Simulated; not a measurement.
# PtC (model cell, started as rocksalt type), mode at q = (0, 0.25, 0.25) of 512.0i cm⁻¹, pattern of space group no. 63: energy from the parent against largest atomic shift, fitted and tested on a withheld row

System: PtC (model cell, started as rocksalt type), mode at q = (0, 0.25, 0.25) of 512.0i cm⁻¹, pattern of space group no. 63, 4 Pt and 4 C in the cell. Cell as run: a = 3.123, b = 3.123, c = 8.833 Å, angles 90.0, 90.0, 90.0°, 8 atoms. From the study “PtC (model cell, started as rocksalt type): following an unstable mode”.

Method: DFT PBEsol, scalar-relativistic, plane waves, PAW. Settings shared by all rows: cutoff 420 eV, Methfessel-Paxton occupations, smearing width 0.2 eV. Each path keeps the symmetry of its pattern, so a lower phase may lie along a pattern not tried. Spin-orbit coupling is left out, which can matter for the heavy elements here. The starting cell was built on a prototype and not taken from a measurement, so the phase need not exist.

Results; the value marked ? is withheld:

| largest atomic shift (Å) | energy from the parent (meV/atom) |
| --- | --- |
| 0 | 0.0 |
| 0.04 | -2.6 |
| 0.08 | -9.2 |
| 0.14 | -20.4 |
| 0.22 | ? |
| 0.32 | 3.0 |
| 0.45 | 150.9 |

Q: Choose a law, fit it, and give the withheld energy from the parent (largest atomic shift = 0.22 Å).

**Law.** Measured from the parent, where it is zero, the energy is expanded in even powers of the amplitude, as for a mode whose two signs are alike. In symbols, E = c2 u² + c4 u⁴ + c6 u⁶, with energy from the parent in meV/atom.

**Fit.** Least squares on 5 rows gives c2 = -1389.32, c4 = 17247.1 and c6 = -33118.

| largest atomic shift (Å) | computed | fit | computed − fit |
| --- | --- | --- | --- |
| 0.04 | -2.6 | -2.18 | -0.42 |
| 0.08 | -9.2 | -8.19 | -1.01 |
| 0.14 | -20.4 | -20.85 | 0.45 |
| 0.32 | 3.0 | 3.02 | -0.02 |
| 0.45 | 150.9 | 150.90 | 0.00 |

The quadratic term is negative, so the parent is unstable along this mode; the fit's minimum lies at u = 0.216 Å, 30.6 meV/atom down.

**Prediction.** At largest atomic shift = 0.22 Å the law predicts -30.60 meV/atom. The computed value is -26.2 meV/atom, 4.40 above the prediction. The row lies between fitted rows, so this is an interpolation. The miss is 8.3 times the rms residual of the fit, 0.53.

So the prediction fails: the law follows the fitted rows but not this one.

Wall times in the study that this comes from, which may hold more runs than are used here (PBEsol, PtC, cutoff 420 eV), all on 4 threads of Arm Neoverse V2, shared host:

| run | atoms | k-mesh | q-mesh | runs | wall time |
| --- | --- | --- | --- | --- | --- |
| SCF | 2 | 8×8×8 | – | 1 | 0.35 s |
| cell relaxation | 2 | 8×8×8 | – | 1 | 1.4 s |
| cell relaxation | 2 | 14×14×14 | – | 2 | 2.3 to 2.6 s each |
| cell relaxation | 2 | 16×16×16 | – | 4 | 1.5 s to 1.9 min each |
| DFPT phonons | 2 | 16×16×16 | – | 1 | 7.7 s |
| DFPT phonons | 2 | 16×16×16 | 4×4×4 | 1 | 4.3 min |
| SCF | 2 | 16×16×16 | – | 22 | 0.68 to 3.6 s each |
| cell relaxation | 2 | 18×18×18 | – | 1 | 19 s |
| DFPT phonons | 2 | 18×18×18 | – | 1 | 34 s |
| cell relaxation | 2 | 15×15×15 | – | 1 | 9.4 s |
| DFPT phonons | 2 | 15×15×15 | – | 1 | 34 s |
| DFPT phonons | 2 | 14×14×14 | – | 1 | 6.6 s |
| SCF | 8 | 10×10×4 | – | 7 | 2.8 to 6.1 s each |

[Hosts, paths, dates, database ids (printed as entryN), source tags and the programs' standing remarks are cut or masked in the printed files.]
